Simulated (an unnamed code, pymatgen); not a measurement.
# Simulating diffraction from Mg3RuS

Aim: the powder lines of Mg3RuS, from the structure by a short script. A made-up structure: cell and coordinates come from a PBE relaxation of a made-up starting structure.

Library: pymatgen 2026.9.24; kinematic powder X-ray diffraction, neutral independent atoms without anomalous dispersion, Lorentz-polarisation factor of an unpolarised beam without monochromator. For the neutron runs: kinematic powder neutron diffraction, constant wavelength, bound coherent scattering lengths of natural elements, Lorentz factor 1/(sin² θ cos θ), nuclear scattering alone.

## Run 1: Cu Kα (mean) X-rays, λ = 1.54184 Å

Contents of run.py:

```python
from pymatgen.analysis.diffraction.xrd import XRDCalculator
from pymatgen.core import Lattice, Structure

s = Structure.from_spacegroup(
    "Pm-3m", Lattice.cubic(4.67238),
    ["Ru", "S", "Mg"],
    [[0, 0, 0],
     [0.5, 0.5, 0.5],
     [0.5, 0.5, 0]], tol=1e-3)
print(s.composition.formula, "|", len(s), "sites | density %.3f g/cm^3" % s.density)
calc = XRDCalculator(wavelength="CuKa", debye_waller_factors={"Ru": 0.63, "S": 0.86, "Mg": 0.75})
pat = calc.get_pattern(s, two_theta_range=(10, 150))
print("2theta      d       I   hkl x multiplicity")
for tt, d, i, hkls in zip(pat.x, pat.d_hkls, pat.y, pat.hkls):
    if i >= 2:
        print("%7.3f %7.4f %7.2f  " % (tt, d, i) + " ".join("(" + " ".join(map(str, h["hkl"])) + ")x%d" % h["multiplicity"] for h in hkls))
```

```console
$ python run.py
```

```text
Mg3 Ru1 S1 | 5 sites | density 3.354 g/cm^3
2theta      d       I   hkl x multiplicity
 18.994  4.6724   16.56  (1 0 0)x6
 26.987  3.3039  100.00  (1 1 0)x12
 33.211  2.6976   66.19  (1 1 1)x8
 38.536  2.3362   66.98  (2 0 0)x6
 43.301  2.0896    9.00  (2 1 0)x24
 47.676  1.9075   36.79  (2 1 1)x24
 55.638  1.6519   41.24  (2 2 0)x12
 59.338  1.5575    4.42  (3 0 0)x6 (2 2 1)x24
 62.901  1.4775   14.71  (3 1 0)x24
 66.354  1.4088   22.90  (3 1 1)x24
 69.718  1.3488   12.73  (2 2 2)x8
 76.247  1.2487   15.82  (3 2 1)x48
 82.597  1.1681    5.54  (4 0 0)x6
 85.733  1.1332    2.32  (4 1 0)x24 (3 2 2)x24
 88.856  1.1013    7.95  (4 1 1)x24 (3 3 0)x12
 91.976  1.0719    8.20  (3 3 1)x24
 95.102  1.0448   15.56  (4 2 0)x24
101.410  0.9962    4.32  (3 3 2)x24
107.862  0.9537   13.08  (4 2 2)x24
114.558  0.9163   12.59  (5 1 0)x24 (4 3 1)x48
118.038  0.8992    8.18  (3 3 3)x8 (5 1 1)x24
125.377  0.8676    3.06  (4 3 2)x48 (5 2 0)x24
129.302  0.8531    9.62  (5 2 1)x48
137.927  0.8260    7.86  (4 4 0)x12
142.820  0.8134    2.95  (4 4 1)x24 (5 2 2)x24
148.341  0.8013   14.47  (5 3 0)x24 (4 3 3)x24
```

Time and hardware: 1.2 s on 4 threads of Arm Neoverse V2, on a shared host, peak memory 0.16 GiB.

26 lines are printed; the strongest is 110 at 26.99° (d = 3.304 Å).

## Run 2: neutrons of λ = 1.594 Å

File sample.cif:

```cif
data_sample
_cell_length_a 4.67238
_cell_length_b 4.67238
_cell_length_c 4.67238
_cell_angle_alpha 90.0000
_cell_angle_beta 90.0000
_cell_angle_gamma 90.0000
_space_group_name_H-M_alt 'Pm-3m'
_space_group_IT_number 221
loop_
_space_group_symop_operation_xyz
  'x,y,z'
  '-x,-y,-z'
  '-y,x,z'
  'y,-x,-z'
  '-x,-y,z'
  'x,y,-z'
  'y,-x,z'
  '-y,x,-z'
  'x,-y,-z'
  '-x,y,z'
  '-y,-x,-z'
  'y,x,z'
  '-x,y,-z'
  'x,-y,z'
  'y,x,-z'
  '-y,-x,z'
  'z,x,y'
  '-z,-x,-y'
  'z,-y,x'
  '-z,y,-x'
  'z,-x,-y'
  '-z,x,y'
  'z,y,-x'
  '-z,-y,x'
  '-z,x,-y'
  'z,-x,y'
  '-z,-y,-x'
  'z,y,x'
  '-z,-x,y'
  'z,x,-y'
  '-z,y,x'
  'z,-y,-x'
  'y,z,x'
  '-y,-z,-x'
  'x,z,-y'
  '-x,-z,y'
  '-y,z,-x'
  'y,-z,x'
  '-x,z,y'
  'x,-z,-y'
  '-y,-z,x'
  'y,z,-x'
  '-x,-z,-y'
  'x,z,y'
  'y,-z,-x'
  '-y,z,x'
  'x,-z,y'
  '-x,z,-y'
loop_
_atom_site_label
_atom_site_type_symbol
_atom_site_fract_x
_atom_site_fract_y
_atom_site_fract_z
_atom_site_occupancy
  Ru1 Ru 0.000000 0.000000 0.000000 1
  S1 S 0.500000 0.500000 0.500000 1
  Mg1 Mg 0.500000 0.500000 0.000000 1
```

Contents of run.py:

```python
from pymatgen.analysis.diffraction.neutron import NDCalculator
from pymatgen.core import Structure

s = Structure.from_file("sample.cif")
print(s.composition.formula, "|", len(s), "sites | density %.3f g/cm^3" % s.density)
calc = NDCalculator(wavelength=1.594, debye_waller_factors={"Ru": 1.1, "S": 1.33, "Mg": 1.5})
pat = calc.get_pattern(s, two_theta_range=(5, 80))
print("two_theta,d_spacing,intensity,reflections")
for tt, d, i, hkls in zip(pat.x, pat.d_hkls, pat.y, pat.hkls):
    if i < 1:
        continue
    print(f"{tt:.3f},{d:.4f},{i:.2f}," + " ".join("(" + " ".join(map(str, h["hkl"])) + ")x%d" % h["multiplicity"] for h in hkls))
```

```console
$ python run.py
```

```text
Mg3 Ru1 S1 | 5 sites | density 3.354 g/cm^3
two_theta,d_spacing,intensity,reflections
27.919,3.3039,11.56,(1 1 0)x12
34.369,2.6976,100.00,(1 1 1)x8
39.894,2.3362,90.90,(2 0 0)x6
49.395,1.9075,7.66,(2 1 1)x24
57.693,1.6519,86.03,(2 2 0)x12
65.287,1.4775,4.61,(3 1 0)x24
68.907,1.4088,73.58,(3 1 1)x24
72.441,1.3488,36.62,(2 2 2)x8
79.321,1.2487,6.70,(3 2 1)x48
```

Time and hardware: 1.1 s on 4 threads of Arm Neoverse V2 (shared host), peak memory 0.16 GiB.

9 lines are printed; the strongest is 111 at 34.37° (d = 2.698 Å).

## Run 3

run.py:

```python
from pymatgen.analysis.diffraction.xrd import XRDCalculator
from pymatgen.core import Lattice, Structure

s = Structure.from_spacegroup(
    "Pm-3m", Lattice.cubic(4.67238),
    ["Ru", "S", "Mg"],
    [[0, 0, 0],
     [0.5, 0.5, 0.5],
     [0.5, 0.5, 0]], tol=1e-3)
print(s.composition.formula, "|", len(s), "sites | density %.3f g/cm^3" % s.density)
calc = XRDCalculator(wavelength=8.048)
pat = calc.get_pattern(s, two_theta_range=(5, 90))
from math import pi
print("  2theta        Q        d        I  hkl")
for tt, d, i, hkls in zip(pat.x, pat.d_hkls, pat.y, pat.hkls):
    if i >= 0.5:
        print(f"{tt:8.3f} {2 * pi / d:8.4f} {d:8.4f} {i:8.2f}  " + " ".join("(" + " ".join(map(str, h["hkl"])) + ")x%d" % h["multiplicity"] for h in hkls))
```

```console
$ python run.py
```

```text
Mg3 Ru1 S1 | 5 sites | density 3.354 g/cm^3
ValueError: not enough values to unpack (expected 3, got 0)
```

It took 1.2 s on 4 threads of Arm Neoverse V2 (shared host), peak memory 0.16 GiB.

What went wrong?

The fault: photon energy in keV typed as the wavelength. 8.048 keV is λ = 12.398/8.048 = 1.5406 Å. At λ = 8.048 Å only planes with d > λ/2 = 4.02 Å can diffract. This output isn't the pattern of the compound under the conditions meant.

**Reading.** The cell of run 1 is cubic, Pm-3m. In the true structure no condition holds for general hkl: the lattice is primitive. The space group sets no further condition on zones or rows. Absences alone leave P23, Pm-3, P432, P-43m and Pm-3m; intensities must choose among them.

[Logs are printed without paths, hosts, clocks, repeated set-up lines and the standing remarks that a program may print on its own settings, such as how far it seeks lower states.]

[A formula made up here can match a known compound.]
